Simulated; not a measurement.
# The MXene Ti3C2: bands and core levels, part 4 of 4

Aim: core-level components, unfolded bands and work function of the MXene Ti3C2.

DFT, PBE, plane-wave PAW, default files, scalar-relativistic.

So far, work function, upper face (eV): step 2 (relaxing the atoms) 4.44; step 3 (layer-resolved bands, DOS and potential) 4.43; step 5 (a slab without images along the normal) 4.43.

## Step 6: Constant-energy maps

Analysers record intensity over the zone at fixed energy, so the same weights are taken on a square grid of wave vectors.

Input file input.yaml:

```yaml
crystal:
  lattice:
    - [3.0983265361, 0.0, 0.0]
    - [-1.549163268, 2.6832294894, 0.0]
    - [0.0, 0.0, 19.8]
  atoms:
    - { symbol: Ti, position: [0.3333333333, 0.6666666667, 0.6169473499] }
    - { symbol: C, position: [0.0, 0.0, 0.5664725885] }
    - { symbol: Ti, position: [0.6666666667, 0.3333333333, 0.5] }
    - { symbol: C, position: [0.3333333333, 0.6666666667, 0.4335274115] }
    - { symbol: Ti, position: [0.0, 0.0, 0.3830526501] }
kpoints:
  mp_grid: { grid: [18, 18, 1] }
scf:
  occupations: { method: fermi_dirac, width: 0.05 }
  n_extra_bands: 6
hamiltonian:
  xc: pbe
  pseudopotentials: { kind: paw }
output:
  forces: true
  write_potential: true
  volumetric_format: []
  eigenstates:
    kpoints:
      - [0.2726569, -0.2662261, 0.0]
      - [0.3332688, -0.296532, 0.0]
      - [0.3938807, -0.326838, 0.0]
      - [0.4544927, -0.357144, 0.0]
      - [-0.4848954, -0.3874499, 0.0]
      - [-0.4242835, -0.4177559, 0.0]
      # [... 161 more points ...]
      - [-0.0606119, 0.030306, 0.0]
      - [0.0, 0.0, 0.0]
    e_range: [-3.0, 1.5]
    unfold:
      supercell_matrix: [[1, 0, 0], [0, 1, 0], [0, 0, 1]]
      layers:
        axis: 3
        edges: [0.176768, 0.424242, 0.469697, 0.530303, 0.575758, 0.823232]
```

Command:

```bash
$ dft run input.yaml --threads 4 --pin off --max-ram 6144MiB --backend cpu --events-out ev --progress --plain --runs-dir out
```

Numbers of over 12 decimals in the logs are rounded to 6 here.

Output:

```text
[...]
Crystal: 5 atoms, lattice volume = 164.608 Å³
Basis set: ecut = 420 eV, 3187 PW (Γ), exchange–correlation on 48×48×270 points (8 copies of the dense FFT grid, shifted against one another)
Bands: 28, of which v1, the nominal top of the filled ones, is band 22 counted from 1 (21 counted from 0)
Symmetry: 12 space group operations
[...]
k-points: 37 of 324
[...]
SCF iter   1: F=—  HF=-8002.863968 eV  |F-HF|=—  |Δ(HF+E_count)|=         —  Δρ=3.48e-3  dr2=7.46e-2  ethr=1.77e-3  ⟨swp⟩=6.5  Hψ=4934  notcnv=0
[...]
SCF iter   9: F=-8002.862549 eV  HF=-8002.862549 eV  |F-HF|=8.90e-9  |Δ(HF+E_count)|=   2.41e-7  Δρ=2.76e-6  dr2=1.25e-8  ethr=2.27e-10  ⟨swp⟩=13.0  Hψ=8384  notcnv=0
SCF 1 converged in 9 iterations: F = -8002.862549 eV  dr2 = 1.25e-8
[...]
SCF converged after 9 iterations
Free energy (F): -8002.862549 eV
[...]
Internal energy: -8002.817341 eV  (E = F + TS)
E sigma→0 (E₀):  -8002.839945 eV
Entropy (-TS):   -0.045208 eV (-9.042 meV/atom)
Fermi energy:    2.453113 eV
[...]
--- Forces (eV/Å), atoms counted from 1 ---
  atom   1  Ti    -0.00000000     0.00000000     0.00308300
  atom   2  C      0.00000000     0.00000000    -0.00452253
  atom   3  Ti     0.00000000     0.00000000     0.00000000
  atom   4  C     -0.00000000    -0.00000000     0.00452253
  atom   5  Ti     0.00000000    -0.00000000    -0.00308300
  max |Σ_I F_I| component: 1.85e-17 eV/Å
--- Band table (eV; the first three rows and the last of 37) ---
  k-point 0: bands = [... 18 lower, 0.4608, 0.4608, 1.8583, 2.0264, 2.8905, 2.8905, 3.1043, 3.9964, ... 2 higher]
  k-point 1: bands = [... 18 lower, 0.3197, 0.4554, 1.8925, 2.0446, 2.8429, 2.9288, 3.1097, 3.8620, ... 2 higher]
  k-point 2: bands = [... 18 lower, -0.0292, 0.4373, 1.9472, 2.0907, 2.6797, 3.0413, 3.1579, 3.6652, ... 2 higher]
  k-point 36: bands = [... 18 lower, -0.3056, -0.3056, 2.2733, 2.3930, 2.9510, 2.9510, 4.1027, 4.1027, ... 2 higher]
```

Run time: 8.9 s. Hardware: 4 threads of Arm Neoverse V2, shared host; peak memory 0.67 GiB; 34 s of CPU time.

This step gave:

```
free energy             : -8002.8625 eV
energy at zero smearing : -8002.8399 eV
Fermi energy            : 2.453 eV
```

A(k, E = +0.00 eV), top over kx and ky. Zero: Fermi level; centre [0, 0, 0]; axes [1, 0, 0], [0, 1, 0].

Ten even steps from '0' (0.21 eV⁻¹) to '9' (2.77 eV⁻¹):
```
1376335100488840015336731
2542354113544453114532452
4110014445211125444100114
4110024445211125444200114
2542454103544453014542452
1376335100488840015336731
3593115200442440025113953
5851027421321231247201585
1531149552321232559411351
0331286213432343126821330
0255555212100012125555520
2342113533000003353112432
4530001152000002511000354
2342113533000003353112432
0255555212100012125555520
0331286213432343126821330
1531149552321232559411351
5851027421321231247201585
3593115200442440025113953
1376335100488840015336731
2542454103544453014542452
4110024445211125444200114
4110014445211125444100114
2542354113544453114532452
1376335100488840015336731
```
Columns: kx (Å⁻¹) from -1.48 to 1.48; rows upwards: ky (Å⁻¹) from -1.48 to 1.48.

A(k, E = -0.50 eV), top over kx and ky. Zero: Fermi level; centre [0, 0, 0]; axes [1, 0, 0], [0, 1, 0].

Values in eV⁻¹, 12 rows by 16 columns, each cell a mean:
```
0.44 0.24 0.23 0.57 0.68 0.79 0.26 0.12 0.12 0.26 0.79 0.68 0.57 0.23 0.24 0.44
0.91 0.68 1.01 0.57 0.28 0.49 0.20 0.08 0.08 0.20 0.49 0.28 0.57 1.01 0.68 0.91
0.39 0.21 0.17 0.46 0.65 0.83 0.29 0.15 0.15 0.29 0.83 0.65 0.46 0.17 0.21 0.39
0.23 0.12 0.08 0.09 0.17 0.58 0.69 0.48 0.48 0.69 0.58 0.17 0.09 0.08 0.12 0.23
0.63 0.28 0.11 0.12 0.24 0.59 1.13 1.41 1.41 1.13 0.59 0.24 0.12 0.11 0.28 0.63
0.44 0.52 0.71 0.49 0.56 1.05 1.65 1.87 1.87 1.65 1.05 0.56 0.49 0.71 0.52 0.44
0.44 0.52 0.71 0.49 0.56 1.05 1.65 1.87 1.87 1.65 1.05 0.56 0.49 0.71 0.52 0.44
0.63 0.28 0.11 0.12 0.24 0.59 1.13 1.41 1.41 1.13 0.59 0.24 0.12 0.11 0.28 0.63
0.23 0.12 0.08 0.09 0.17 0.58 0.69 0.48 0.48 0.69 0.58 0.17 0.09 0.08 0.12 0.23
0.39 0.21 0.17 0.46 0.65 0.83 0.29 0.15 0.15 0.29 0.83 0.65 0.46 0.17 0.21 0.39
0.91 0.68 1.01 0.57 0.28 0.49 0.20 0.08 0.08 0.20 0.49 0.28 0.57 1.01 0.68 0.91
0.44 0.24 0.23 0.57 0.68 0.79 0.26 0.12 0.12 0.26 0.79 0.68 0.57 0.23 0.24 0.44
```
Columns: kx (Å⁻¹) from -1.48 to 1.48; rows upwards: ky (Å⁻¹) from -1.48 to 1.48.

Levels are drawn here with a half width of 0.1 eV, so heights of A(k,E) don't compare between steps with other widths.

In the map at +0.00 eV the intensity peaks 1.43 Å⁻¹ from the map's centre (the map runs past the first zone), and 62 % of the points pass 30 % of that peak; the grid step of 0.12 Å⁻¹ is coarse against sharp contours.

## Step 7: What came out

| Quantity | Value |
| --- | --- |
| work function | 4.43 eV |
| Ti 3d centre of the filled part above −10 eV, from the plotted curve, layer 1 | -2.21 eV |
| Ti 3d centre of the filled part above −10 eV, from the plotted curve, layer 3 | -2.69 eV |

In words: The Fermi level of the MXene Ti3C2 lies 4.43 eV below the vacuum. A full set of core levels wasn't obtained: the program found some holes in another magnetic state than the cell without them, and gave no levels for those. At 21.2 eV the valence spectrum has its highest listed peaks within 10.8 eV at 0.1 eV (Ti 3d), 2.9 eV (C 2p) and 3.9 eV (C 2p). At 1486.7 eV the valence spectrum has its highest listed peaks within 13 eV at 0.2 eV (Ti 3d), 2.9 eV (Ti 3d), 3.9 eV (mixed, Ti 3d leading) and 10.1 eV (C 2s). The shell named is the one with most of the intensity, cross sections included, not always the one with most states there. In the main run, from 1486.7 eV towards hard X-rays the Ti 4s share grows by 42 points, as its cross section falls more slowly with photon energy than those of the shells it gains on. With Coulomb interaction cut along the normal, the work function stays within 0.02 eV. Small or evenly spaced maxima in the DOS and spectra can be ripples of the k-mesh.

[Logs are printed without paths, hosts, clocks, repeated set-up lines and the standing remarks that a program may print on its own settings, such as how far it seeks lower states.]

[Hosts, paths, dates, database ids (printed as entryN), source tags and the programs' standing remarks are cut or masked in the printed files.]

[Maps of the electrostatic potential energy from the program leave out the sawtooth potential of an applied field or a dipole correction, so their vacuum need not be flat; work functions include it.]
